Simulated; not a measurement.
# SiSe2 monolayer (2H): modes against biaxial strain in the plane of the sheet

Wanted: the shifts of the zone-centre modes of SiSe2 monolayer (2H) with strain.

Calculated with an electronic-structure code; DFT PBE, scalar-relativistic, plane waves, PAW; PAW set soft_1.

This is a report of a sequence of runs, with most program output left out.

### 1. The starting structure

The cell holds 3 atoms: 1 Si and 2 Se. Its edges and angles: a = 3.450 Å, b = 3.450 Å, c = 30.460 Å, α = 90.0°, β = 90.0°, γ = 120.0°. Vacuum lies along c. The height across the vacuum is the one that the program set for its solve, not the one typed.

### 2. A rough relaxation first

A rough relaxation comes first, because large forces or stress need no tight tolerances yet. The program lengthens the typed cell of 20.0 Å along the normal to 30.5 Å, as its cut-off of the electrostatics needs, and moves no atom.

input.yaml

```yaml
crystal:
  lattice:
    - [3.45, 0.0, 0.0]
    - [-1.725, 2.98779, 0.0]
    - [0.0, 0.0, 20.0]
  atoms:
    - { symbol: Si, position: [0.333333, 0.666667, 0.5] }
    - { symbol: Se, position: [0.666667, 0.333333, 0.58325] }
    - { symbol: Se, position: [0.666667, 0.333333, 0.41675] }
  periodic: [true, true, false]
kpoints:
  mp_grid: { grid: [6, 6, 1] }
hamiltonian:
  xc: pbe
  pseudopotentials: { kind: paw, paw: { folder: soft_1 } }
scf:
  occupations: { method: gaussian, width: 0.1 }
output:
  forces: true
  stress: true
  eigenvalues: true
relax:
  adjacent_minimum: "off"
  f_tol: 0.05
  max_steps: 80
  cell: { stress_2d_tol: 0.02 }
```

The run is started by

```console
$ dft run input.yaml --threads 4 --pin off --max-ram 16384MiB --backend cpu --events-out ev --progress --plain --runs-dir out
```

Elapsed: 10 s, on 4 threads of Arm Neoverse V1, shared host; peak memory 0.56 GiB.

Step by step:

| step | energy less that of the first step (eV) | largest force component (eV/Å) | volume (Å³) |
| --- | --- | --- | --- |
| 1 | 0.0000 | 1.0818 | 313.98 |
| 2 | 0.1773 | 2.1629 | 323.62 |
| 3 | -0.0878 | 0.2206 | 315.43 |
| 4 | -0.0918 | 0.0389 | 314.06 |
| 5 | -0.0922 | 0.0063 | 313.17 |
| 6 | -0.0922 | 0.0001 | 312.79 |
| 7* | -0.0922 | 0.0001 | 312.79 |

Relaxation steps marked * repeat the geometry before them on a plane-wave basis chosen anew for their cell, so energy and pressure can jump there. Relaxation step 2 was tried and not accepted.

The run keeps the 12 symmetry operations that it works with, so distortions that break them were not tested.

```csv
cell as run,before,after,change
a (Å),3.450,3.443,-0.2 %
b (Å),3.450,3.443,-0.2 %
```

The atoms that moved most (Å, along periodic axes as changes of fractional coordinates times the final cell, across vacuum about the mean position):

| atom | dx | dy | dz | length |
| --- | --- | --- | --- | --- |
| Se3 | 0.000 | 0.000 | 0.078 | 0.078 |
| Se2 | 0.000 | 0.000 | -0.078 | 0.078 |

The relaxed structure:

```
Si Se
1.0
     3.44349    0.00000    0.00000
    -1.72174    2.98215    0.00000
     0.00000    0.00000   30.46000
Si Se
1 2
Direct
  0.33333 0.66667 0.32830
  0.66667 0.33333 0.38041
  0.66667 0.33333 0.27619
```

Numbers from this step:

```yaml
gap_on_the_k_mesh: 0 eV
area_per_atom: 3.423 Å²
```

The relaxation ends with a largest force component of 8.1e-5 eV/Å.

### 3. Bringing the structure to rest

The cell and atoms are relaxed, since residual forces and stress would shift the frequencies.

input.yaml

```yaml
crystal:
  lattice:
    - [3.4434891696, 0.0, 0.0]
    - [-1.7217445848, 2.9821490985, 0.0]
    - [0.0, 0.0, 30.46]
  atoms:
    - { symbol: Si, position: [0.3333333333, 0.6666666667, 0.3282994091] }
    - { symbol: Se, position: [0.6666666667, 0.3333333333, 0.3804096425] }
    - { symbol: Se, position: [0.6666666667, 0.3333333333, 0.2761891757] }
  periodic: [true, true, false]
kpoints:
  mp_grid: { grid: [15, 15, 1] }
hamiltonian:
  xc: pbe
  pseudopotentials: { kind: paw, paw: { folder: soft_1 } }
scf:
  occupations: { method: gaussian, width: 0.1 }
output:
  forces: true
  stress: true
  eigenvalues: true
  write_density: true
  write_potential: true
  elf: true
  volumetric_format: npy
relax:
  adjacent_minimum: "off"
  f_tol: 0.005
  max_steps: 80
  cell: { stress_2d_tol: 0.02 }
```

Wall time 27 s (4 threads); peak memory 0.65 GiB; 1.8 min of CPU time.

Relaxation path:

```
step  energy less that of the first step (eV)  largest force component (eV/Å)  volume (Å³)
   1                                   0.0000                          0.0740       312.79
   2                                   0.0018                          0.1667       309.94
   3                                  -0.0007                          0.0119       311.62
   4                                  -0.0007                          0.0001       311.41
  5*                                  -0.0007                          0.0001       311.41
```

Relaxation steps marked * repeat the geometry before them on a plane-wave basis chosen anew for their cell, so energy and pressure can jump there. Relaxation step 2 was tried and not accepted.

The run keeps the 12 symmetry operations that it works with, so distortions that break them were not tested.

| cell as run | before | after | change |
| --- | --- | --- | --- |
| a (Å) | 3.443 | 3.436 | -0.2 % |
| b (Å) | 3.443 | 3.436 | -0.2 % |

Final coordinates:

```
Si Se
1.0
     3.43587    0.00000    0.00000
    -1.71794    2.97555    0.00000
     0.00000    0.00000   30.46000
Si Se
1 2
Direct
  0.33333 0.66667 0.32830
  0.66667 0.33333 0.38060
  0.66667 0.33333 0.27599
```

Numbers from this step:

```yaml
area_per_atom: 3.408 Å²
```

Valence density in the ac plane at fractional y = 0.333, with atoms of Se within 0.2 Å of it. It is the smooth field of the valence electrons, not physical close to the nuclei.

Ten steps, logarithmic in the rise over the least value, from '_' (0 e/Å³) to '@' (23 e/Å³), each cell a mean:
```
____________________________
____________________________
____________________________
____________________________
____________________________
____________________________
____________________________
____________________________
____________________________
____________________________
____________________________
____________________________
____________________________
____________________________
..______....::++%%@@@@**--::
............::--==++++--::::
............::::--====--::::
....____..::::++%%@@@@**--::
________________........____
____________________________
____________________________
____________________________
____________________________
____________________________
```
Columns run along a (3.4 Å), rows up along c (30.5 Å). Atoms in or near the plane, at fractional coordinates: Se at (0.67, 0.38), Se at (0.67, 0.28).

Electrostatic potential energy in the ac plane at fractional y = 0.333, with atoms of Se within 0.2 Å of it. With pseudopotentials it is smooth inside the atoms' cores, unlike the true potential.

Ten even steps from '_' (-18 eV) to '@' (0 eV), each cell a mean:
```
@@@@@@@@@@@@@@@@@@@@@@@@@@@@
@@@@@@@@@@@@@@@@@@@@@@@@@@@@
@@@@@@@@@@@@@@@@@@@@@@@@@@@@
@@@@@@@@@@@@@@@@@@@@@@@@@@@@
@@@@@@@@@@@@@@@@@@@@@@@@@@@@
@@@@@@@@@@@@@@@@@@@@@@@@@@@@
@@@@@@@@@@@@@@@@@@@@@@@@@@@@
@@@@@@@@@@@@@@@@@@@@@@@@@@@@
@@@@@@@@@@@@@@@@@@@@@@@@@@@@
@@@@@@@@@@@@@@@@@@@@@@@@@@@@
@@@@@@@@@@@@@@@@@@@@@@@@@@@@
@@@@@@@@@@@@@@@@@@@@@@@@@@@@
@@@@@@@@@@@@@@@@@@@@@@@@@@@@
@@@@@@@@@@@@@@@@%%%%%%%%@@@@
##%%%%%%##==..__==++++::__::
**++++++**++==--------::--++
++++++++++++==----------==++
**%%%%%%##==____==**++..__::
@@@@@@@@@@@@@@%%%%##%%%%%%@@
@@@@@@@@@@@@@@@@@@@@@@@@@@@@
@@@@@@@@@@@@@@@@@@@@@@@@@@@@
@@@@@@@@@@@@@@@@@@@@@@@@@@@@
@@@@@@@@@@@@@@@@@@@@@@@@@@@@
@@@@@@@@@@@@@@@@@@@@@@@@@@@@
```
Columns run along a (3.4 Å; values clipped at the 3rd and 97th percentile), rows up along c (30.5 Å). Atoms in or near the plane, at fractional coordinates: Se at (0.67, 0.38), Se at (0.67, 0.28).

ELF in the ac plane at fractional y = 0.333, with atoms of Se within 0.2 Å of it. It is the smooth field of the valence electrons, not physical close to the nuclei.

Ten even steps from '_' (0.00) to '@' (0.78), each cell a mean:
```
____________________________
____________________________
____________________________
____________________________
____________________________
____________________________
____________________________
____________________________
____________________________
____________________________
____________________________
____________________________
________________......______
::______..==**%%%%@@@@%%##++
##--..::++%%@@@@##****%%@@@@
##++++++**######**++++**####
##**++++**####**++++++****##
##--..::**@@@@%%**++++%%@@@@
--______::==##%%@@@@@@@@%%**
______________..........____
____________________________
____________________________
____________________________
____________________________
```
Columns run along a (3.4 Å), rows up along c (30.5 Å). Atoms in or near the plane, at fractional coordinates: Se at (0.67, 0.38), Se at (0.67, 0.28).

### 4. Tight relaxation

Phonons need small forces and stress, so the relaxation is finished with tight tolerances on 15×15×1 k points.

input.yaml

```yaml
crystal:
  lattice:
    - [3.4358722892, 0.0, 0.0]
    - [-1.7179361446, 2.9755526866, 0.0]
    - [0.0, 0.0, 30.46]
  atoms:
    - { symbol: Si, position: [0.3333333333, 0.6666666667, 0.3282994091] }
    - { symbol: Se, position: [0.6666666667, 0.3333333333, 0.3806042055] }
    - { symbol: Se, position: [0.6666666667, 0.3333333333, 0.2759946127] }
  periodic: [true, true, false]
kpoints:
  mp_grid: { grid: [15, 15, 1] }
hamiltonian:
  xc: pbe
  pseudopotentials: { kind: paw, paw: { folder: soft_1 } }
scf:
  occupations: { method: methfessel_paxton, width: 0.2 }
output:
  forces: true
  stress: true
  eigenvalues: true
relax:
  adjacent_minimum: "off"
  f_tol: 0.001
  max_steps: 60
  cell: { stress_2d_tol: 0.002 }
```

It took 21 s on 4 threads; peak memory 0.65 GiB.

Little changed from the start: no atom moved by 0.005 Å and no cell edge by 0.1 %.

The largest force component left is 0.0065 meV/Å, within the tolerances set.

### 5. Modes at rest

Phonons follow from the second derivative of the energy, found here by linear response.

The modes at rest are the reference of the series.

input.yaml, the sections that differ from step 4:

```yaml
crystal:
  lattice:
    - [3.4359137026, 0.0, 0.0]
    - [-1.7179568513, 2.9755885516, 0.0]
    - [0.0, 0.0, 30.46]
  atoms:
    - { symbol: Si, position: [0.3333333333, 0.6666666667, 0.3282994091] }
    - { symbol: Se, position: [0.6666666667, 0.3333333333, 0.3806015592] }
    - { symbol: Se, position: [0.6666666667, 0.3333333333, 0.275997259] }
  periodic: [true, true, false]
output:
  eigenvalues: true
phonons:
  method: dfpt
# kpoints, hamiltonian, scf: as in step 4
# relax: removed
```

Elapsed: 80 s, on 4 threads; peak memory 1.7 GiB.

This step gave:

- sum-rule residual before enforcement: 1.58e-5 eV/Å²
- point group: -6m2
- highest optical mode at the zone centre (no LO-TO term): 355.9 cm⁻¹
- lowest optical zone-centre mode: -106.7 cm⁻¹

Patterns of degenerate modes are one choice out of their space. The modes at Γ (shares of kinetic energy by element, %) (negative means imaginary):

| mode | frequency (cm⁻¹) | symmetry | Si % | Se % |
| --- | --- | --- | --- | --- |
| 1 | -106.7 | E'' | 0 | 100 |
| 2 | -106.7 | E'' | 0 | 100 |
| 3 | 0.0 | acoustic | 15 | 85 |
| 4 | 0.0 | acoustic | 15 | 85 |
| 5 | 0.0 | acoustic | 15 | 85 |
| 6 | 202.1 | E' | 85 | 15 |
| 7 | 202.1 | E' | 85 | 15 |
| 8 | 216.0 | A1' | 0 | 100 |
| 9 | 355.9 | A2'' | 85 | 15 |

Displacements in mode 1 (-106.7 cm⁻¹), the largest set to 1:
```
Si1  0.00  0.00  0.00
Se2  1.00  0.47  0.00
Se3 -1.00 -0.47  0.00
```

Displacements in mode 9 (355.9 cm⁻¹), the largest set to 1:
```
Si1  0.00  0.00  1.00
Se2  0.00  0.00 -0.18
Se3  0.00  0.00 -0.18
```

Before it was imposed, the acoustic sum rule was missed by 1.6e-5 eV/Å². Small misses are needed for a sound result but don't prove that mesh and cutoff are converged. The lowest optical mode is imaginary, 106.7i cm⁻¹, so the energy falls along it.

### 6. Relaxation of a member: biaxial strain of +5 % in the plane of the sheet

The cell takes a biaxial strain of +5 % in the plane of the sheet. The cell is held, and the atoms relax in it.

input.yaml, the sections that differ from step 5:

```yaml
crystal:
  lattice:
    - [3.6077093878, 0.0, 0.0]
    - [-1.8038546939, 3.1243679793, 0.0]
    - [0.0, 0.0, 30.46]
  atoms:
    - { symbol: Si, position: [0.3333333333, 0.6666666667, 0.3282994091] }
    - { symbol: Se, position: [0.6666666667, 0.3333333333, 0.3804017466] }
    - { symbol: Se, position: [0.6666666667, 0.3333333333, 0.2761970716] }
  periodic: [true, true, false]
output:
  forces: true
  stress: true
  eigenvalues: true
relax:
  adjacent_minimum: "off"
  f_tol: 0.001
  max_steps: 60
# kpoints, hamiltonian, scf: as in step 5
# phonons: removed
```

Elapsed: 15 s, on 4 threads; peak memory 0.68 GiB; 60 s of CPU time.

No atom moved by 0.005 Å in the relaxation.

This step gave:

```
area per atom : 3.757 Å²
```

The largest force component left is 0.0049 meV/Å.

### 7. Modes of this member: biaxial strain of +5 % in the plane of the sheet

The zone-centre modes follow for biaxial strain of +5 % in the plane of the sheet.

input.yaml, the sections that differ from step 6:

```yaml
crystal:
  lattice:
    - [3.6077093878, 0.0, 0.0]
    - [-1.8038546939, 3.1243679793, 0.0]
    - [0.0, 0.0, 30.46]
  atoms:
    - { symbol: Si, position: [0.3333333333, 0.6666666667, 0.3282994091] }
    - { symbol: Se, position: [0.6666666667, 0.3333333333, 0.3804101639] }
    - { symbol: Se, position: [0.6666666667, 0.3333333333, 0.2761886543] }
  periodic: [true, true, false]
output:
  eigenvalues: true
phonons:
  method: dfpt
# kpoints, hamiltonian, scf: as in step 6
# relax: removed
```

It took 1.8 min on 4 threads; peak memory 1.9 GiB; 6.9 min of CPU time.

This step gave:

```
sum-rule residual before enforcement                    : 1.21e-5 eV/Å²
highest optical mode at the zone centre (no LO-TO term) : 340.9 cm⁻¹
lowest optical zone-centre mode                         : -132.4 cm⁻¹
```

Patterns of degenerate modes are one choice out of their space. Modes at Γ, with each element's share of the kinetic energy (negative means imaginary):

```csv
mode,frequency (cm⁻¹),symmetry,Si %,Se %
1,-132.4,E'',0,100
2,-132.4,E'',0,100
3,0.0,acoustic,15,85
4,0.0,acoustic,15,85
5,0.0,acoustic,15,85
6,155.7,E',85,15
7,155.7,E',85,15
8,222.7,A1',0,100
9,340.9,A2'',85,15
```

Displacements in mode 1 (-132.4 cm⁻¹), the largest set to 1:
```
Si1  0.00  0.00  0.00
Se2  1.00 -0.19  0.00
Se3 -1.00  0.19  0.00
```

Displacements in mode 6 (155.7 cm⁻¹), the largest set to 1:
```
Si1  1.00  0.00  0.00
Se2 -0.18  0.00  0.00
Se3 -0.18  0.00  0.00
```

The lowest optical mode is imaginary, 132.4i cm⁻¹, so the energy falls along it, and the highest lies at 340.9 cm⁻¹.

For the highest optical mode at the zone centre (no LO-TO term), step 5 gave 356 cm⁻¹; this run, with strain 5 %, gives 341 cm⁻¹ (-4 %).

[end of part 1 of 2]

[Logs are printed without paths, hosts, clocks, repeated set-up lines and the standing remarks that a program may print on its own settings, such as how far it seeks lower states.]

[Hosts, paths, dates, database ids (printed as entryN), source tags and the programs' standing remarks are cut or masked in the printed files.]
